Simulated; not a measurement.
**Photoemission of Ge(111) with CH3**

Aim: core-level components, unfolded bands and work function of Ge(111) with CH3.

Method: DFT, PBE, plane-wave PAW, default files, scalar-relativistic.

Report form: the programs' logs are mostly left out.

## Step 1: The starting structure

The cell holds 44 atoms: 16 H, 4 C and 24 Ge. Cell: a = 8.004 Å, b = 8.004 Å, c = 25.173 Å, α = 90.0°, β = 90.0°, γ = 60.0°. It derives from Ge. How the cell was made: terminated face; group: CH3; share of top atoms: 1; rest: H; oxygen in back bonds: 0; lower face: H. Regions: ad, 16 atoms (4 C and 12 H); L1, 4 atoms (4 Ge); L2, 4 atoms (4 Ge); L3, 4 atoms (4 Ge); mid, 4 atoms (4 Ge); rest, 12 atoms (8 Ge and 4 H). Vacuum lies along c.

## Step 2: Relaxing the atoms

The cut or typed positions aren't at rest, and spectra shift with geometry, so the relaxation comes first. 12 atoms are held to stand for the bulk. A dipole correction cancels the field between unlike faces.

input.yaml reads:

```yaml
crystal:
  lattice:
    - [8.004448763, 0.0, 0.0]
    - [4.0022243815, 6.9320559721, 0.0]
    - [0.0, 0.0, 25.1725556781]
  atoms:
    - { symbol: H, position: [0.128678443, 0.0, 0.721919376] }
    - { symbol: H, position: [0.872090912, 0.128389038, 0.721919376] }
    - { symbol: H, position: [0.000479951, 0.871610962, 0.721919376] }
    - { symbol: H, position: [0.628678443, 0.0, 0.721919376] }
    - { symbol: H, position: [0.372090912, 0.128389038, 0.721919376] }
    - { symbol: H, position: [0.500479951, 0.871610962, 0.721919376] }
    - { symbol: H, position: [0.128678443, 0.5, 0.721919376] }
    - { symbol: H, position: [0.872090912, 0.628389038, 0.721919376] }
[... 32 atom lines left out ...]
    - { symbol: H, position: [0.0, 0.0, 0.278080624] }
    - { symbol: H, position: [0.5, 0.0, 0.278080624] }
    - { symbol: H, position: [0.0, 0.5, 0.278080624] }
    - { symbol: H, position: [0.5, 0.5, 0.278080624] }
kpoints:
  mp_grid: { grid: [3, 3, 1] }
scf:
  occupations: { method: fermi_dirac, width: 0.02 }
  n_extra_bands: 30
hamiltonian:
  xc: pbe
  pseudopotentials: { kind: paw }
output:
  forces: true
  write_potential: true
  volumetric_format: []
efield:
  axis: 3
  dipole_correction: true
relax:
  f_tol: 0.03
  max_steps: 70
  constraints: [{ sites: [32, 33, 34, 35, 36, 37, 38, 39, 40, 41, 42, 43] }]
```

On the command line:

```
$ dft run input.yaml --threads 8 --pin off --max-ram 22528MiB --backend cpu --events-out ev --progress --plain --runs-dir out
```

The job ended after 2.1 min (8 threads of Arm Neoverse V2, shared host; peak memory 6.4 GiB; 17 min of CPU time).

The steps of the relaxation:

| step | energy less that of the first step (eV) | largest force component (eV/Å) |
| --- | --- | --- |
| 1 | 0.0000 | 1.3967 |
| 2 | -0.3261 | 0.6744 |
| 3 | -0.3837 | 0.2535 |
| 4 | -0.3831 | 0.2072 |
| 5 | -0.3891 | 0.0082 |

Relaxation step 4 was tried and not accepted.

The run keeps the 4 symmetry operations that it works with, so distortions that break them were not tested.

The atoms that moved most (Å):

| atom | dx | dy | dz | length |
| --- | --- | --- | --- | --- |
| H8 | -0.149 | -0.100 | 0.194 | 0.264 |
| H2 | -0.149 | -0.100 | 0.194 | 0.264 |
| H11 | -0.149 | -0.100 | 0.194 | 0.264 |
| H5 | -0.149 | -0.100 | 0.194 | 0.264 |
| H10 | -0.015 | 0.177 | 0.193 | 0.262 |
| H7 | -0.015 | 0.177 | 0.193 | 0.262 |
| H1 | -0.015 | 0.177 | 0.193 | 0.262 |
| H4 | -0.015 | 0.177 | 0.193 | 0.262 |

Numbers from this step:

| Property | Result |
| --- | --- |
| free energy | -104337.9494 eV |
| Fermi energy | 1.656 eV |
| symmetry operations | 4 |
| gap on the k-mesh | 0.5632 eV |
| ionisation potential, upper face | 3.568 eV |
| upper vacuum level less the lowest empty level (Kohn–Sham affinity) | 3.005 eV |
| ionisation potential, lower face | 4.301 eV |

The relaxation ends 8.8 meV an atom lower, with a largest force component of 0.0082 eV/Å on the free atoms.

## Step 3: Layer-resolved bands, DOS and potential

The main run: bands along the zone's path, each state's share in the top and middle regions, the DOS and the planar potential. The cell holds 4 small cells, so the bands are unfolded.

input.yaml reads:

```yaml
crystal:
  lattice:
    - [8.004448763, 0.0, 0.0]
    - [4.0022243815, 6.9320559721, 0.0]
    - [0.0, 0.0, 25.1725556781]
  atoms:
    - { symbol: H, position: [0.1140966285, 0.025483471, 0.7295751041] }
    - { symbol: H, position: [0.8606788451, 0.1139999205, 0.7296102065] }
    - { symbol: H, position: [0.0255780488, 0.8605795025, 0.729596276] }
    - { symbol: H, position: [0.6140966285, 0.025483471, 0.7295751041] }
    - { symbol: H, position: [0.3606788451, 0.1139999205, 0.7296102065] }
    - { symbol: H, position: [0.5255780488, 0.8605795025, 0.729596276] }
    - { symbol: H, position: [0.1140966285, 0.525483471, 0.7295751041] }
    - { symbol: H, position: [0.8606788451, 0.6139999205, 0.7296102065] }
[... 32 atom lines left out ...]
    - { symbol: H, position: [0.0, 0.0, 0.278080624] }
    - { symbol: H, position: [0.5, 0.0, 0.278080624] }
    - { symbol: H, position: [0.0, 0.5, 0.278080624] }
    - { symbol: H, position: [0.5, 0.5, 0.278080624] }
kpoints:
  mp_grid: { grid: [3, 3, 1] }
scf:
  occupations: { method: fermi_dirac, width: 0.02 }
  n_extra_bands: 41
hamiltonian:
  xc: pbe
  pseudopotentials: { kind: paw }
output:
  forces: true
  write_potential: true
  volumetric_format: []
  dos:
    projected:
      site_lists:
        adsorbate: [12, 0, 1, 2, 13, 3, 4, 5, 14, 6, 7, 8, 15, 9, 10, 11]
        layer_1: [16, 17, 18, 19]
        layer_2: [20, 21, 22, 23]
        layer_3: [24, 25, 26, 27]
        middle: [28, 29, 30, 31]
        other_layers: [32, 33, 34, 35, 36, 37, 38, 39, 40, 41, 42, 43]
    de: 0.05
    e_range: [-30, 12]
    method: { smearing: { sigma: 0.12, scheme: gaussian } }
  eigenstates:
    kpoints:
      - [0.33333333, -0.33333333, 0.0]
      - [0.25, -0.375, 0.0]
      - [0.16666667, -0.41666667, 0.0]
      - [0.08333333, -0.45833333, 0.0]
      - [0.0, 0.5, 0.0]
      - [-0.08333333, 0.45833333, 0.0]
      # [... 29 more points ...]
      - [0.25, 0.5, 0.0]
      - [0.29166667, -0.41666667, 0.0]
    e_range: [-8.0, 6.0]
    unfold:
      supercell_matrix: [[2, 0, 0], [0, 2, 0], [0, 0, 1]]
      layers:
        axis: 3
        edges: [0.119177, 0.384579, 0.392739, 0.614951, 0.618504, 0.88851]
efield:
  axis: 3
  dipole_correction: true
```

Run time: 7.3 min. Hardware: 8 threads; peak memory 16 GiB.

Numbers from this step:

* Fermi energy: 1.659 eV
* zero of energy: valence-band maximum
* share of occupied states in no projected shell: 0.0023 of the occupied states in the window

A(k,E), total over k along the path and E. Zero: valence-band maximum.

Ten even steps from '0' (0.07 eV⁻¹) to '9' (6.46 eV⁻¹), each cell a mean:
```
544765455664445664444443213555
112357544579998764333333444311
000113554456666532222222222100
222223467543333322220000013222
444333334532223432112110133344
000000000242014444433344541000
000000000014342001234444200000
000000000001420000000000000000
000000000013432100000000000000
000000001235554221000000000000
000000124455555533222111000000
000122244443224444443322321000
322113432320001322223444333233
223455323200000132222222343322
334431232000000013211122234433
555433310111111111232233334455
221100011000000011001111111122
000000110000000001100000000000
000012112344444322221000000000
112233344322222334333222222211
222333211000000011232222222222
112221121111111112212222222211
```
Columns: k along the path (Å⁻¹) from 0 to 2.48; rows upwards: E (eV) from -7.41 to 4.64.

A(k,E), top over k along the path and E. Zero: valence-band maximum.

Ten even steps from '_' (0.02 eV⁻¹) to '@' (2.61 eV⁻¹), each cell a mean:
```
------++++==::::::------::--------::::::::::::::....::------
__....::==++==--------========----::::----::::::::::::::..__
__________..====------======----------::::............______
__............------::::::::::::::::....____________......__
................::--::::::::::::::..____..________..........
__________________..::..__..::::::::::......::::::..________
______________________..::::..________............__________
________________________....________________________________
______________________..::....______________________________
__________________....::::::::....__________________________
______________..::::::::....::::........____________________
________......::....................::::............________
......____..::......__________....______......::............
......::::::......______________..........______............
::::::::........__________________..................::::::::
----::::::::..____..............____....::::::::::::::::----
________________..______________....________________________
____________....________..__________..______________________
________..::::--==**%%@@@@@@%%##++==----::..........________
======++++++**##%%##++------==**####**++++++======++++======
++++++++++++==--..______________..::====----==========++++++
..::::::::......__________________......::::::..............
```
Columns: k along the path (Å⁻¹) from 0 to 2.48; rows upwards: E (eV) from -7.41 to 4.64.

A(k,E), middle over k along the path and E. Zero: valence-band maximum.

Ten even steps from '0' (0.04 eV⁻¹) to '9' (2.49 eV⁻¹), each cell a mean:
```
434765543463234553444444313554
112257433468997774222223454411
000113653356776532222222223200
344444689754333322331000015443
766655445732223442113211255567
000000001262015656543455762100
000000000025453101245666400000
000000000002530000000000000000
000000000024653100000000000000
000000001345664332100000000000
000001235578888643332211000000
001232366555236666554333421000
543224643430002443345555445445
334687434300000133334444554433
334532232000000013211233445433
555443211122122211222222224555
332100012100000012001100001233
000000210000000001200000000000
000002100011111100120000000000
000121111100000011112100000000
001211100000000000011211110000
122211222222222222211233333211
```
Columns: k along the path (Å⁻¹) from 0 to 2.48; rows upwards: E (eV) from -7.41 to 4.64.

A(k,E), bottom over k along the path and E. Zero: valence-band maximum.

Values in eV⁻¹, 12 rows by 16 columns, each cell a mean:
```
0.81 0.85 1.11 0.94 0.97 1.30 1.25 1.31 1.33 0.90 0.80 0.73 0.66 0.63 0.88 0.84
0.14 0.24 0.42 0.89 0.94 0.92 1.11 1.04 0.71 0.44 0.31 0.25 0.28 0.32 0.42 0.14
0.48 0.42 0.40 0.43 0.68 0.70 0.26 0.37 0.72 0.48 0.39 0.36 0.33 0.62 0.43 0.48
0.03 0.04 0.04 0.05 0.07 0.33 0.66 0.63 0.25 0.37 0.51 0.60 0.63 0.27 0.05 0.03
0.02 0.02 0.02 0.03 0.06 0.20 0.64 0.40 0.16 0.07 0.06 0.06 0.06 0.04 0.02 0.02
0.02 0.03 0.06 0.17 0.50 0.89 1.06 1.04 0.71 0.46 0.25 0.16 0.12 0.05 0.03 0.02
0.19 0.22 0.28 0.62 0.63 0.64 0.28 0.44 0.62 0.57 0.69 0.67 0.67 0.47 0.24 0.19
0.41 0.55 0.84 0.53 0.62 0.18 0.05 0.06 0.41 0.48 0.30 0.36 0.39 0.63 0.60 0.41
1.16 1.03 0.68 0.59 0.25 0.23 0.24 0.24 0.23 0.42 0.63 0.64 0.66 0.68 0.94 1.16
0.14 0.10 0.09 0.16 0.11 0.06 0.06 0.06 0.07 0.16 0.12 0.11 0.10 0.10 0.11 0.14
0.03 0.04 0.16 0.26 0.29 0.28 0.27 0.27 0.28 0.28 0.22 0.07 0.03 0.03 0.03 0.03
0.12 0.26 0.31 0.30 0.28 0.28 0.28 0.28 0.28 0.29 0.31 0.32 0.25 0.23 0.19 0.11
```
Columns: k along the path (Å⁻¹) from 0 to 2.48; rows upwards: E (eV) from -7.41 to 4.64.

Peaks of A(k,E) at the labelled points: for each region the eleven nearest the zero at most, each over 6 % of that point's highest, less those above the energy where the solved bands run out; weight and spread sum the levels within three half widths or 0.3 eV, so near peaks share levels. Peaks of the spectral function, the first 40 of 110 rows:

| point | weight on | E (eV) | A (1/eV) | weight near the peak | rms spread of levels (eV) |
| --- | --- | --- | --- | --- | --- |
| K | total | -6.79 | 2.433 | 1 | 0 |
| K | total | -6.25 | 2.37 | 1 | 0 |
| K | total | -4.33 | 2.788 | 2 | 0.186 |
| K | total | -3.81 | 4.699 | 3 | 0.116 |
| K | total | -3.15 | 2.665 | 1 | 0 |
| K | total | -2.39 | 4.329 | 2 | 0.023 |
| K | total | 2.39 | 5.85 | 3 | 0.048 |
| K | total | 4.41 | 4.27 | 3 | 0.127 |
| K | top | -6.79 | 2.259 | 0.987 | 0 |
| K | top | -6.25 | 2.12 | 0.922 | 0 |
| K | top | -3.79 | 1.355 | 0.721 | 0.072 |
| K | top | -3.15 | 0.861 | 0.347 | 0 |
| K | top | -2.37 | 0.729 | 0.324 | 0.018 |
| K | top | 2.39 | 0.924 | 0.468 | 0.047 |
| K | top | 4.49 | 1.169 | 0.819 | 0.136 |
| K | middle | -6.25 | 0.213 | 0.075 | 0 |
| K | middle | -4.33 | 1.626 | 0.833 | 0.146 |
| K | middle | -3.81 | 1.705 | 0.897 | 0.093 |
| K | middle | -3.15 | 1.217 | 0.464 | 0 |
| K | middle | -2.39 | 2.744 | 1.288 | 0.023 |
| K | middle | 2.39 | 3.541 | 1.83 | 0.049 |
| K | middle | 4.41 | 1.439 | 1.031 | 0.131 |
| K | bottom | -3.95 | 1.961 | 1.487 | 0.216 |
| K | bottom | -3.71 | 1.454 | 1.25 | 0.136 |
| K | bottom | -3.15 | 0.531 | 0.171 | 0 |
| K | bottom | -2.41 | 0.796 | 0.358 | 0.019 |
| K | bottom | 2.37 | 1.254 | 0.632 | 0.046 |
| K | bottom | 4.39 | 1.634 | 1.07 | 0.115 |
| Γ | total | -5.67 | 5.732 | 3 | 0.055 |
| Γ | total | -3.87 | 2.22 | 1 | 0 |
| Γ | total | -1.45 | 2.7 | 1 | 0 |
| Γ | total | -0.97 | 5.024 | 2 | 0 |
| Γ | total | -0.51 | 5.174 | 2 | 0 |
| Γ | total | -0.01 | 5.009 | 2 | 0 |
| Γ | total | 0.81 | 4.431 | 3 | 0.14 |
| Γ | total | 2.21 | 2.511 | 1 | 0 |
| Γ | total | 3.11 | 6.96 | 3 | 0.015 |
| Γ | total | 3.73 | 8.034 | 5 | 0.119 |
| Γ | top | -3.87 | 0.722 | 0.319 | 0 |
| Γ | top | -1.47 | 0.582 | 0.238 | 0 |

The DOS has structure finer than the step of the table below, so its rows give means over 2 eV, whole bins alone (the curve runs from -26.5 to 4.76 eV). Peaks (eV: height): total -24.4: 585; Ge 4p -2.9: 23.3, -2.4: 22.9, -2.0: 21.4, 4.6: 19.8; Ge 4s -10.4: 12.8, -9.8: 12.3, -9.1: 9.64, -7.5: 9.79; C 2p -6.5: 7.69, -6.0: 12.5, -3.8: 4.59; H 1s -13.4: 6.89, -6.5: 5.27, -6.0: 7.69, -4.1: 4.69.

Table of DOS by E, zero at the valence-band maximum; means over each step; values in states/eV/cell:

| E (eV) | total | Ge 4p | Ge 4s | C 2p | H 1s | C 2s | Ge 3d |
| --- | --- | --- | --- | --- | --- | --- | --- |
| -24 | 120 | 0.0603 | 0.0286 | 0.00754 | 0.00959 | 0.00523 | 120 |
| -22 | 0 | 0 | 0 | 0 | 0 | 0 | 0 |
| -20 | 0 | 0 | 0 | 0 | 0 | 0 | 0 |
| -18 | 0 | 0 | 0 | 0 | 0 | 0 | 0 |
| -16 | 0 | 0 | 0 | 0 | 0 | 0 | 0 |
| -14 | 4.00 | 0.214 | 0.313 | 0.00570 | 1.41 | 2.00 | 0.00491 |
| -12 | 2.83 | 0.536 | 2.16 | 0.0225 | 0.0714 | 0.0255 | 0.00126 |
| -10 | 8.90 | 2.21 | 6.09 | 0.171 | 0.308 | 0.0651 | 0.0105 |
| -8 | 7.12 | 2.44 | 3.57 | 0.539 | 0.482 | 0.0136 | 0.00852 |
| -6 | 12.3 | 2.03 | 2.29 | 4.75 | 3.09 | 0.0116 | 0.00937 |
| -4 | 11.1 | 8.29 | 0.626 | 1.09 | 0.998 | 0.0243 | 0.0119 |
| -2 | 16.2 | 14.3 | 0.547 | 0.585 | 0.530 | 0.0466 | 0.0214 |
| 0 | 2.00 | 1.69 | 0.258 | 0.00973 | 0.0174 | 0.00321 | 0.00296 |
| 2 | 13.6 | 7.68 | 3.76 | 0.227 | 0.477 | 0.184 | 0.0119 |

Simulated valence spectra by photon energy, shown to 13 eV, since a deeper line would dwarf them at some energies; the 100 % can be that line's tail at the edge; this run's widths, added to any smearing of the DOS itself: Gaussian 0.45 eV, Lorentzian 0.2 eV plus 0.05 an eV of depth. Intensity against binding energy, zero at the valence-band maximum; values in % of the maximum within 13 eV:

| binding energy (eV) | 21.2 eV | 150 eV | 1486.7 eV | 8047.8 eV |
| --- | --- | --- | --- | --- |
| -1.0 | 0.603 | 2.52 | 4.25 | 1.26 |
| -0.5 | 0.863 | 2.87 | 5.89 | 1.83 |
| 0.0 | 1.79 | 3.82 | 12.9 | 4.07 |
| 0.5 | 3.53 | 5.60 | 25.6 | 8.16 |
| 1.0 | 6.92 | 9.92 | 44.4 | 14.7 |
| 1.5 | 12.7 | 17.7 | 73.3 | 25.9 |
| 2.0 | 16.7 | 21.3 | 99.1 | 38.4 |
| 2.5 | 18.5 | 23.6 | 97.1 | 39.5 |
| 3.0 | 22.9 | 28.8 | 94.1 | 38.2 |
| 3.5 | 27.0 | 33.5 | 77.0 | 31.7 |
| 4.0 | 27.3 | 34.1 | 71.3 | 35.3 |
| 4.5 | 13.1 | 17.5 | 34.4 | 20.1 |
| 5.0 | 17.0 | 21.1 | 28.9 | 21.5 |
| 5.5 | 52.0 | 54.4 | 38.9 | 31.1 |
| 6.0 | 99.3 | 99.3 | 51.9 | 42.3 |
| 6.5 | 77.8 | 80.8 | 63.1 | 54.9 |
| 7.0 | 47.1 | 53.9 | 77.1 | 71.2 |
| 7.5 | 22.2 | 33.1 | 84.7 | 79.8 |
| 8.0 | 11.5 | 23.2 | 67.4 | 63.1 |
| 8.5 | 7.49 | 20.0 | 59.4 | 55.4 |
| 9.0 | 5.58 | 19.3 | 64.4 | 62.5 |
| 9.5 | 5.06 | 21.7 | 81.1 | 80.6 |
| 10.0 | 4.91 | 24.8 | 97.5 | 98.9 |
| 10.5 | 4.09 | 25.0 | 93.7 | 95.8 |
| 11.0 | 2.61 | 23.4 | 73.5 | 73.7 |
| 11.5 | - | 23.3 | 56.8 | 54.9 |
| 12.0 | - | 26.8 | 41.2 | 35.1 |
| 12.5 | - | 42.4 | 33.8 | 20.3 |

Maxima picked by a test of local sharpness, so broad peaks and shoulders can be missing; peaks within 0.45 eV of a curve's cut are left out. Valence peaks, by row:

| photon energy (eV) | binding energy (eV) | height (% of the maximum within 13 eV) | main shell | its share (%) |
| --- | --- | --- | --- | --- |
| 21.2 | 6.011 | 100 | C 2p | 64.68 |
| 21.2 | 3.761 | 31.73 | C 2p | 67.69 |
| 150 | 24.46 | 1958 | Ge 3d | 99.96 |
| 150 | 13.51 | 160.1 | C 2s | 88.21 |
| 150 | 6.011 | 100 | C 2p | 76.12 |
| 150 | 3.761 | 39.26 | C 2p | 64.39 |
| 150 | 2.961 | 28.9 | C 2p | 50.35 |
| 1487 | 24.46 | 2381 | Ge 3d | 99.96 |
| 1487 | 13.51 | 64.04 | C 2s | 57.79 |
| 1487 | 10.11 | 98 | Ge 4s | 78.98 |
| 1487 | 7.411 | 85.4 | Ge 4s | 69.97 |
| 1487 | 3.761 | 78.78 | Ge 4p | 78.17 |
| 1487 | 2.061 | 100 | Ge 4p | 86.1 |
| 8048 | 24.46 | 110.7 | Ge 3d | 99.31 |
| 8048 | 13.46 | 19.76 | Ge 4s | 64.89 |
| 8048 | 10.16 | 100 | Ge 4s | 95.63 |
| 8048 | 7.411 | 80.52 | Ge 4s | 91.84 |
| 8048 | 3.911 | 36 | Ge 4p | 50.4 |
| 8048 | 2.761 | 40.08 | Ge 4p | 63.84 |

From the valence-band maximum. Planar mean, electrostatic potential against z:

| z (Å) | planar mean, electrostatic potential (eV) |
| --- | --- |
| 0 | 3.91 |
| 1 | 4.20 |
| 2 | 4.30 |
| 3 | 4.30 |
| 4 | 4.30 |
| 5 | 4.29 |
| 6 | 4.16 |
| 7 | 1.92 |
| 8 | -2.61 |
| 9 | -9.50 |
| 10 | -1.74 |
| 11 | 0.324 |
| 12 | -8.66 |
| 13 | -4.91 |
| 14 | 1.96 |
| 15 | -6.32 |
| 16 | -7.57 |
| 17 | 1.40 |
| 18 | -4.64 |
| 19 | 2.28 |
| 20 | 3.52 |
| 21 | 3.56 |
| 22 | 3.57 |
| 23 | 3.57 |
| 24 | 3.58 |
| 25 | 3.86 |

The intensity has structure finer than the step of the table below, so its rows give means over 1 eV, whole bins alone (the curve runs from -26.5 to 1.46 eV). Peaks (eV: height): C K -6.0: 99.7, -3.7: 31.2; C K, E along x -6.1: 139; C K, E along y -6.1: 139; C K, E along z -3.7: 85.1; Ge K-beta valence -2.5: 100.0.

Shapes are the site's partial DOS without matrix elements, which overweights lines from ligand s bands. The intensity by emission energy less the core level's binding energy, zero at the valence-band maximum; means over each step; 7 of 9 lines; values in % of the unpolarised maximum:

| emission energy less the core level's binding energy (eV) | C K | C K, E along x | C K, E along y | C K, E along z | Ge K-beta valence | Ge K-beta valence, E along x | Ge K-beta valence, E along y |
| --- | --- | --- | --- | --- | --- | --- | --- |
| -26 | 0.0647 | 0.0547 | 0.0547 | 0.0846 | 0.650 | 0.654 | 0.654 |
| -25 | 0.124 | 0.0870 | 0.0870 | 0.198 | 0.786 | 0.793 | 0.793 |
| -24 | 0.131 | 0.0934 | 0.0934 | 0.206 | 0.853 | 0.859 | 0.859 |
| -23 | 0.0812 | 0.0717 | 0.0717 | 0.100 | 0.850 | 0.851 | 0.851 |
| -22 | 0.0716 | 0.0709 | 0.0709 | 0.0729 | 0.879 | 0.876 | 0.876 |
| -21 | 0.0758 | 0.0779 | 0.0779 | 0.0717 | 0.961 | 0.954 | 0.954 |
| -20 | 0.0851 | 0.0885 | 0.0885 | 0.0782 | 1.09 | 1.08 | 1.08 |
| -19 | 0.0982 | 0.103 | 0.103 | 0.0896 | 1.26 | 1.24 | 1.24 |
| -18 | 0.116 | 0.121 | 0.121 | 0.106 | 1.50 | 1.47 | 1.47 |
| -17 | 0.140 | 0.145 | 0.145 | 0.130 | 1.85 | 1.79 | 1.79 |
| -16 | 0.174 | 0.178 | 0.178 | 0.166 | 2.37 | 2.25 | 2.25 |
| -15 | 0.232 | 0.233 | 0.233 | 0.231 | 3.26 | 2.99 | 2.99 |
| -14 | 0.369 | 0.355 | 0.355 | 0.396 | 4.70 | 4.21 | 4.21 |
| -13 | 0.512 | 0.433 | 0.433 | 0.670 | 6.65 | 6.25 | 6.25 |
| -12 | 0.943 | 0.534 | 0.534 | 1.76 | 9.95 | 9.97 | 9.97 |
| -11 | 2.18 | 0.820 | 0.820 | 4.91 | 14.8 | 15.4 | 15.4 |
| -10 | 3.64 | 1.44 | 1.44 | 8.03 | 18.8 | 19.9 | 19.9 |
| -9 | 5.24 | 2.91 | 2.91 | 9.91 | 21.2 | 22.4 | 22.4 |
| -8 | 13.0 | 12.4 | 12.4 | 14.3 | 25.7 | 26.3 | 26.3 |
| -7 | 51.3 | 68.2 | 68.2 | 17.4 | 30.2 | 29.7 | 29.7 |
| -6 | 88.6 | 123 | 123 | 20.2 | 33.3 | 31.8 | 31.8 |
| -5 | 26.5 | 30.9 | 30.9 | 17.6 | 45.3 | 42.6 | 42.6 |
| -4 | 25.8 | 5.26 | 5.26 | 66.8 | 72.4 | 68.7 | 68.7 |
| -3 | 20.6 | 3.14 | 3.14 | 55.6 | 95.3 | 93.9 | 93.9 |
| -2 | 10.2 | 2.07 | 2.07 | 26.4 | 94.2 | 95.6 | 95.6 |
| -1 | 3.79 | 1.03 | 1.03 | 9.33 | 66.1 | 70.3 | 70.3 |
| 0 | 0.695 | 0.497 | 0.497 | 1.09 | 35.3 | 39.4 | 39.4 |

(Continued in part 2 of 2.)

[Logs are printed without paths, hosts, clocks, repeated set-up lines and the standing remarks that a program may print on its own settings, such as how far it seeks lower states.]

[Hosts, paths, dates, database ids (printed as entryN), source tags and the programs' standing remarks are cut or masked in the printed files.]

[Maps of the electrostatic potential energy from the program leave out the sawtooth potential of an applied field or a dipole correction, so their vacuum need not be flat; work functions include it.]
